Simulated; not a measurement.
# LaP (model cell, started as wurtzite): from the cell to its phonons, part 2 of 2

The cell of LaP (model cell, started as wurtzite) is at rest. What are its phonons? After the zone centre comes a 3×3×2 q mesh on a 9×9×6 k mesh.

DFT PBE, scalar-relativistic, plane waves, PAW.

So far. Step 2 (Zone-centre response): Before it was imposed, the acoustic sum rule was missed by 4.0e-5 eV/Å². Small misses are needed for a sound result but don't prove that mesh and cutoff are converged. The lowest optical mode is real, 87.4 cm⁻¹.

The structure was built from a prototype and need not be the compound's stable phase.

## 3. Response at finite wavevector

Stability and thermal properties need the whole zone. Linear response on a 3×3×2 q mesh gives force constants as far as a supercell of that size would.

input.yaml reads:

```yaml
crystal:
  lattice:
    - [5.0788400602, 0.0, 0.0]
    - [-2.5394200301, 4.3984045139, 0.0]
    - [0.0, 0.0, 6.0161844536]
  atoms:
    - { symbol: La, position: [0.3333333333, 0.6666666667, -0.06249424] }
    - { symbol: La, position: [0.6666666667, 0.3333333333, 0.43750576] }
    - { symbol: P, position: [0.3333333333, 0.6666666667, 0.43749424] }
    - { symbol: P, position: [0.6666666667, 0.3333333333, 0.93749424] }
kpoints:
  mp_grid: { grid: [9, 9, 6] }
hamiltonian:
  xc: pbe
scf:
  occupations: { method: gaussian, width: 0.01 }
output:
  eigenvalues: true
phonons:
  method: dfpt
  qmesh: [3, 3, 2]
  temperatures: { t_max: 1000, t_step: 50 }
  qpath:
    path:
      - [[0.0, 0.0, 0.0], [0.5, 0.0, 0.0], [0.33333333, 0.33333333, 0.0], [0.0, 0.0, 0.0], [0.0, 0.0, 0.5], [0.5, 0.0, 0.5], [0.33333333, 0.33333333, 0.5], [0.0, 0.0, 0.5]]
      - [[0.5, 0.0, 0.5], [0.5, 0.0, 0.0]]
      - [[0.33333333, 0.33333333, 0.5], [0.33333333, 0.33333333, 0.0]]
    npoints: 10
```

The run is started by

```bash
$ dft run input.yaml --threads 4 --pin off --max-ram 7168MiB --backend cpu --events-out ev --progress --plain --runs-dir out
```

Numbers of over 12 decimals in the logs are rounded to 6 here.

What it wrote:

```text
[...]
Warning: phonons: the dynamical matrix that this run interpolates holds no multipole term above the dipole-dipole one, and a site of this crystal is no centre of inversion, so its interpolated transverse optical and acoustic branches and sound speeds can stay off near Gamma, and the density of states and the thermodynamics with them. What a run solves at a wave vector of phonons.qpoints, Gamma apart, where the deck admits one, is free of this, and under fd what a larger phonons.supercell samples
[...]
Crystal: 4 atoms, lattice volume = 134.394 Å³
Basis set: ecut = 420 eV, 2631 PW (Γ), exchange–correlation on 72×72×96 points (8 copies of the dense FFT grid, shifted against one another)
Bands: 20, of which v1, the nominal top of the filled ones, is band 16 counted from 1 (15 counted from 0)
Symmetry: 24 space group operations
k-points: 48 of 486
[...]
SCF iter   1: F=—  HF=-14017.045856 eV  |F-HF|=—  |Δ(HF+E_count)|=         —  Δρ=1.58e-3  dr2=1.76e-3  ethr=1.77e-3  ⟨swp⟩=8.1  Hψ=5593  notcnv=0
[...]
SCF iter   9: F=-14017.047731 eV  HF=-14017.047731 eV  |F-HF|=1.46e-11  |Δ(HF+E_count)|=  5.46e-11  Δρ=4.37e-8  dr2=3.10e-12  ethr=1.00e-12  ⟨swp⟩=9.6  Hψ=6098  notcnv=0
SCF 1 converged in 9 iterations: F = -14017.047731 eV  dr2 = 3.10e-12
[...]
iter 1 solved again at ethr=1.48e-7 eV; its pass at ethr=3.10e-3 eV (dr2=4.74e-5 eV) is discarded
SCF iter   1: F=—  HF=-14017.047731 eV  |F-HF|=—  |Δ(HF+E_count)|=         —  Δρ=4.55e-7  dr2=1.46e-10  ethr=1.48e-7  ⟨swp⟩=5.4  Hψ=9016  notcnv=0
eigensolver tolerance schedule: the retry pair's looser diagonalisation over-reported the residual by 325103.01 of it (diagonalisation noise at an unbounded share of the residual, at the tolerance the schedule requests for it); recorded, not acted on — ethr = c·dr2/N_el stays at c = 1.0e-1
[...]
SCF iter   2: F=—  HF=-14017.047731 eV  |F-HF|=—  |Δ(HF+E_count)|=   3.04e-7  Δρ=2.48e-7  dr2=7.08e-11  ethr=1.00e-12  ⟨swp⟩=4.6  Hψ=3341  notcnv=0
[...]
SCF iter   4: F=-14017.047731 eV  HF=-14017.047731 eV  |F-HF|=0.00e0  |Δ(HF+E_count)|=  7.28e-12  Δρ=6.44e-8  dr2=2.15e-12  ethr=1.00e-12  ⟨swp⟩=6.1  Hψ=3076  notcnv=0
SCF 2 converged in 4 iterations: F = -14017.047731 eV  dr2 = 2.15e-12
k-points: 140 of 486 (irreducible under 2 space group operations, time reversal used)
[...]
SCF iter   3: F=-14017.047731 eV  HF=-14017.047731 eV  |F-HF|=1.27e-11  |Δ(HF+E_count)|=  1.82e-11  Δρ=1.56e-7  dr2=2.96e-11  ethr=1.00e-12  ⟨swp⟩=1.1  Hψ=6207  notcnv=0
SCF 3 converged in 3 iterations: F = -14017.047731 eV  dr2 = 2.96e-11
NSCF: frozen V_eff on 7 k-points
[...]
── the response to a field inside a basis, on 10×10×10 k-points: an SCF that follows is theirs, and a resumed run solves both again ──
Bands: 17, of which v1, the nominal top of the filled ones, is band 16 counted from 1 (15 counted from 0)
k-points: 150
[...]
Eigensolver: Dense (150 Hₖ)
SCF iter   1: F=—  HF=-14017.043028 eV  |F-HF|=—  |Δ(HF+E_count)|=         —  Δρ=4.70e-5  dr2=2.04e-6  ethr=1.00e-1
[...]
SCF iter   3: F=-14017.043029 eV  HF=-14017.043029 eV  |F-HF|=3.77e-8  |Δ(HF+E_count)|=   5.23e-7  Δρ=5.88e-6  dr2=3.22e-8  ethr=1.00e-9
SCF 1 converged in 3 iterations: F = -14017.043029 eV  dr2 = 3.22e-8
[...]
WARN: eigensolver did not converge in 6 slots of this pass, the one above among them; of largest residual over every band (k=46): 1 band(s) unlocked (lowest unlocked band 19, counted from 0; max residual 1.50e-3 eV among the unlocked bands, 1.50e-3 eV over every band); of lowest unlocked band (k=17): band 19
[...]
DFPT response loops at q = (0, 0, 0) (fractional): preconditioner auto → Resta (q_TF=auto, 2.148 Å⁻¹)  ε∞=15.8 (no band partly filled); β = 1.00, the filter's whole step (`scf.mixing.beta` (0.50) is not read by the response loops at its default; to damp them type it under 1.00, their step now; it binds the ground state too); Broyden in place of MSR1
[...]
SCF converged after 9 iterations
Free energy (F): -14017.047731 eV
[...]
Internal energy: -14017.047731 eV  (E = F + TS)
E sigma→0 (E₀):  -14017.047731 eV
Fermi energy:    6.925945 eV
[...]
--- Band table (eV; the first three rows and the last of 48) ---
  k-point 0: bands = [... 12 lower, 5.3143, 5.3143, 6.0569, 6.8053, 8.0899, 8.0899, 8.4408, 9.1692]
  k-point 1: bands = [... 12 lower, 5.2563, 5.2563, 5.6948, 6.1830, 8.3046, 8.3046, 8.5099, 9.1854]
  k-point 2: bands = [... 12 lower, 5.0675, 5.1349, 5.1349, 5.2631, 8.6950, 8.7555, 8.7555, 9.1366]
  k-point 47: bands = [... 12 lower, 5.4660, 5.4660, 5.8419, 5.8419, 8.2873, 8.2873, 8.9879, 8.9879]
--- Phonons (Γ-DFPT): 4 representative perturbations + reference (Σ response iterations 12) ---
  ASR residual: 3.125e-5 → 0.000e0 eV/Å²; symmetrization residual: 1.579e-6 eV/Å²
  ASR residual per site (eV/Å²): 2.86e-5 2.86e-5 3.12e-5 3.12e-5
[...]
Unit cell's response to a homogeneous field: 3 representative field directions (Σ response iterations 15)
  ε∞ (high-frequency dielectric tensor):
        8.388190    -0.000000     0.000000
        0.000000     8.388190     0.000000
        0.000000     0.000000    15.349642
  ε⁰ (static dielectric tensor): not given — the deck does not say what the cell's rigid motions are, and on a molecule in a box or a wire the rigid rotations would enter the sum over the modes at Γ. For a crystal or a slab, whose only rigid motions are the translations, set phonons.rigid_motions: translations.
  Born effective charges Z* (e; rows j = field, columns β = displacement):
    site 0:
         3.30057    0.00000    0.00000
         0.00000    3.30057    0.00000
         0.00000    0.00000    5.24127
    site 1:
         3.30057    0.00000    0.00000
         0.00000    3.30057    0.00000
         0.00000    0.00000    5.24127
    site 2:
        -3.30057   -0.00000    0.00000
         0.00000   -3.30057    0.00000
         0.00000    0.00000   -5.24127
    site 3:
        -3.30057   -0.00000    0.00000
        -0.00000   -3.30057    0.00000
         0.00000    0.00000   -5.24127
  Z* charge neutrality: 8.528e-3 e pre-enforcement
  solved inside a basis spanned on the 9×9×6 k-mesh, on 10×10×10 k-points transformed towards the longest dipole: ε∞ is read to err by 6.7e-2, Z* by 4.2e-2 e; Z* is corrected for what the basis lacks
  optical modes at Γ without the LO–TO term, one row a degenerate level:
      ω (cm⁻¹)  modes    IR ((D/Å)²/amu)
         87.36      2             0.0000
        121.77      1             0.0000
        142.73      1            50.0487
        195.39      1             0.0000
        210.23      2             0.0000
        215.76      2            39.6942
  optical modes at Γ + LO–TO along q̂ = [1.0000, 0.0000, 0.0000]:
      ω (cm⁻¹)  modes    IR ((D/Å)²/amu)
         87.36      2             0.0000
        121.77      1             0.0000
        142.73      1            50.0487
        195.39      1             0.0000
        210.23      2             0.0000
        215.76      1            19.8471
        290.01      1            19.8471
  optical modes at Γ + LO–TO along q̂ = [0.0000, 1.0000, 0.0000]:
      ω (cm⁻¹)  modes    IR ((D/Å)²/amu)
         87.36      2             0.0000
        121.77      1             0.0000
        142.73      1            50.0487
        195.39      1             0.0000
        210.23      2             0.0000
        215.76      1            19.8471
        290.01      1            19.8471
  optical modes at Γ + LO–TO along q̂ = [0.0000, 0.0000, 1.0000]:
      ω (cm⁻¹)  modes    IR ((D/Å)²/amu)
         87.36      2             0.0000
        121.77      1             0.0000
        195.39      1             0.0000
        210.23      2             0.0000
        215.76      2            39.6942
        268.55      1            50.0487
--- Phonons (arbitrary-q DFPT): 6 irreducible q on the 3×3×2 mesh ---
  q = [0.0000, 0.0000, 0.0000] (star 1, of the zone-centre solve; hermiticity 5.75e-7, symmetrization 3.17e-13): -0.00 -0.00 0.00 87.36 87.36 121.77 142.73 195.39 210.23 210.23 215.76 215.76
  q = [0.0000, 0.0000, -0.5000] (star 1, 4 solved perturbations in 296 linear systems a pass and spin channel, the states on 100 of 486 k-point pairs; hermiticity 1.68e-7, symmetrization 3.49e-11): 59.80 59.80 59.80 59.80 120.94 120.94 218.47 218.47 218.47 218.47 250.95 250.95
  q = [0.0000, 0.3333, 0.0000] (star 6, 6 solved perturbations on 180 of 486 k-point pairs; hermiticity 3.93e-7, symmetrization 9.92e-11): 18.54 57.11 93.16 96.51 108.68 123.78 179.03 195.98 199.68 206.61 228.93 269.87
[...]
sum rule: each row above includes the acoustic sum rule's correction from the zone centre's row sums; it moved no ω² by more than (0.52 cm⁻¹)²
  mesh force constants: q→R imaginary residual 0.00e0; ASR residual 3.125e-5 → 0.000e0 eV/Å²; symmetrization residual 6.217e-15 eV/Å²
  interpolated dispersion: 94 rows × 12 modes
  density of states and harmonic sums: on the 15×15×10 q-mesh, interpolated from the force constants of a 3×3×2 supercell (with the dipole–dipole term)
  largest difference from the sums on the solved wave vectors: F 3.02e-2 eV, S 4.38e-5 and C_V 1.35e-5 eV/K
  zero-point energy: 0.115872 eV/cell   skipped modes (ω ≤ 0): 6, of them read as no rigid motion or as one in doubt: 3 (8.000e-3 modes/cell left out, lowest -3.07 cm⁻¹)   left out of the sums: 7.78e-4 of the cell's modes: C_V's classical limit lies that fraction below 3 k_B per atom; for a crystal, a wire or a layer, F and S can be off by more, and a phonons.interpolated_qmesh denser along its periods is the remedy for the sampling
```

Wall time 7.1 min (4 threads of Arm Neoverse V1, shared host); peak memory 2.3 GiB.

Numbers from this step:

- sum-rule residual before enforcement: 3.12e-5 eV/Å²
- lowest frequency on the path: -3.322 cm⁻¹
- highest frequency on the path or at a solved wavevector: 290 cm⁻¹
- lowest mode on the q mesh (acoustic modes at Γ apart): 18.54 cm⁻¹

Frequencies (cm⁻¹) solved at each irreducible wavevector; negative means imaginary. Frequencies by wavevector, by row:

```tsv
q in reciprocal lattice units	star	mode 1	mode 2	mode 3	mode 4	mode 10	mode 11	mode 12
0 0 0	1	0	0	0	87.4	210.2	215.8	215.8
0 0 -0.5	1	59.8	59.8	59.8	59.8	218.5	250.9	250.9
0 0.3333 0	6	18.5	57.1	93.2	96.5	206.6	228.9	269.9
0 0.3333 -0.5	6	69	69	86.2	86.2	211.3	264.8	264.8
0.3333 0.3333 0	2	51.5	86.9	86.9	117.8	210.3	244.3	244.3
0.3333 0.3333 -0.5	2	87.8	87.8	92.1	92.1	208.7	262.1	262.1
```

Interpolated from a 3×3×2 q mesh, with the LO-TO term (at Γ the limit along the path; where Γ stands inside the path, tables give the limit on arrival). Phonon branches along the path, in cm⁻¹:

```tsv
point	branch 1	branch 2	branch 3	branch 4	branch 9	branch 10	branch 11	branch 12
Γ	0	0	0	87	210	210	216	290
halfway	11	44	72	90	207	208	222	278
M	26	72	100	106	194	206	242	254
halfway	41	76	97	112	194	208	241	251
K	52	87	87	118	194	210	244	244
halfway	22	51	80	96	206	207	224	274
Γ	0	0	0	87	210	210	216	290
halfway	32	32	74	80	215	218	218	267
A	60	60	60	60	218	218	251	251
halfway	65	65	79	79	214	214	262	262
L	74	74	91	91	208	208	265	265
halfway	82	82	91	91	208	208	264	264
H	88	88	92	92	209	209	262	262
halfway	69	69	82	82	214	214	263	263
A	60	60	60	60	218	218	251	251
jump to L	74	74	91	91	208	208	265	265
halfway	46	83	96	97	196	209	253	262
M	26	72	100	106	194	206	242	254
jump to H	88	88	92	92	209	209	262	262
halfway	69	88	88	110	195	212	254	254
K	52	87	87	118	194	210	244	244
```

Tetrahedra on a 15×15×10 mesh, mean over bins of 5 cm-1. Interpolated from a 3×3×2 q mesh. The phonon density of states by wavenumber; read off at these points:

wavenumber (cm⁻¹), phonon density of states (1/cm⁻¹/cell) and a bar:
```
       -2      0.000 
        8      0.002 
       18      0.007 #
       28      0.016 ##
       38      0.022 ####
       48      0.029 #####
       58      0.035 ######
       68      0.044 #######
       78      0.064 ##########
       88      0.083 #############
       92      0.097 ################
       98      0.086 ##############
      108      0.047 ########
      118      0.031 #####
      128      0.053 ########
      132      0.055 #########
      138      0.043 #######
      148      0.038 ######
      158      0.001 
      168      0.003 
      178      0.008 #
      188      0.044 #######
      198      0.187 ##############################
      208      0.165 ###########################
      218      0.044 #######
      228      0.014 ##
      238      0.023 ####
      248      0.026 ####
      258      0.045 #######
      262      0.066 ###########
      268      0.056 #########
      278      0.023 ####
      288      0.001
```

The partial phonon density of states has structure finer than the step of the table below, so its rows give means over 10 cm⁻¹, whole bins alone (the curve runs from -12.9 to 308 cm⁻¹). Peaks (cm⁻¹: height): La 91.9: 0.0868, 130.2: 0.0568, 208.8: 0.0234; P 196.7: 0.169, 208.8: 0.157, 263.3: 0.0589.

Phonopy on the run's constants, 13x13x9 mesh, Gaussian sigma 2.3 cm-1. Interpolated from a 3×3×2 q mesh. Table of partial phonon density of states by wavenumber; means over each step; values in 1/cm⁻¹/cell:

```tsv
wavenumber (cm⁻¹)	La	P
0	0.00100	2.3e-4
10	0.00261	6.0e-4
20	0.00777	0.00178
30	0.0144	0.00319
40	0.0198	0.00414
50	0.0245	0.00468
60	0.0303	0.00504
70	0.0441	0.00623
80	0.0628	0.00696
90	0.0822	0.00665
100	0.0682	0.00567
110	0.0349	0.00320
120	0.0320	0.00230
130	0.0483	0.00224
140	0.0387	0.00200
150	0.0305	0.00142
160	0.00266	9.7e-4
170	5.9e-4	0.00346
180	0.00202	0.0125
190	0.00809	0.0820
200	0.0101	0.115
210	0.0190	0.124
220	0.00454	0.0285
230	5.2e-4	0.0153
240	4.6e-4	0.0247
250	8.7e-4	0.0299
260	0.00230	0.0505
270	0.00398	0.0421
280	0.00242	0.0142
290	2.5e-4	0.00119
300	5.0e-7	3.5e-6
```

Symmetry leaves 6 wavevectors to solve. The lowest mode among them, the acoustic zeros apart, lies at q = (0, 0.333, 0) and is real, 18.5 cm⁻¹.

## 4. Summary of results

| Quantity | Value |
| --- | --- |
| space group (within 0.01 Å) | P6_3/mmc |
| volume per atom | 33.6 Å³ |
| gap on the k-mesh | 0.241 eV |
| highest optical mode at the zone centre (no LO-TO term) | 216 cm⁻¹ |
| lowest optical zone-centre mode | 87.4 cm⁻¹ |
| lowest mode on the q mesh (acoustic modes at Γ apart) | 18.5 cm⁻¹ |
| highest frequency on the path or at a solved wavevector | 290 cm⁻¹ |
| imaginary modes on the 3×3×2 q mesh | none |

What this shows: No mode is imaginary at the 6 irreducible wavevectors solved, but between them the interpolated path dips to 3.3i cm⁻¹, so stability is not settled. Without the field, the optical modes at Γ span 87 to 216 cm⁻¹. The highest mode in this list at Γ, 215.8 cm⁻¹, is mostly motion of P (82 % of the kinetic energy). The relaxed cell left the space group of the starting entry, even within 0.1 Å, so it may not be the phase that the entry, or a measurement on it, describes. The program warns that the interpolation holds no quadrupole term, so branches close to Γ can be off in this crystal. Spin-orbit coupling is left out, which can matter for the heavy elements here. A phonon run warned that its eigensolver left some bands unconverged in a pass. The starting cell was built on a prototype and not taken from a measurement, so the phase need not exist. These are harmonic frequencies at zero temperature: anharmonic shifts, linewidths and thermal expansion are left out.

[Logs are printed without paths, hosts, clocks, repeated set-up lines and the standing remarks that a program may print on its own settings, such as how far it seeks lower states.]

[Hosts, paths, dates, database ids (printed as entryN), source tags and the programs' standing remarks are cut or masked in the printed files.]
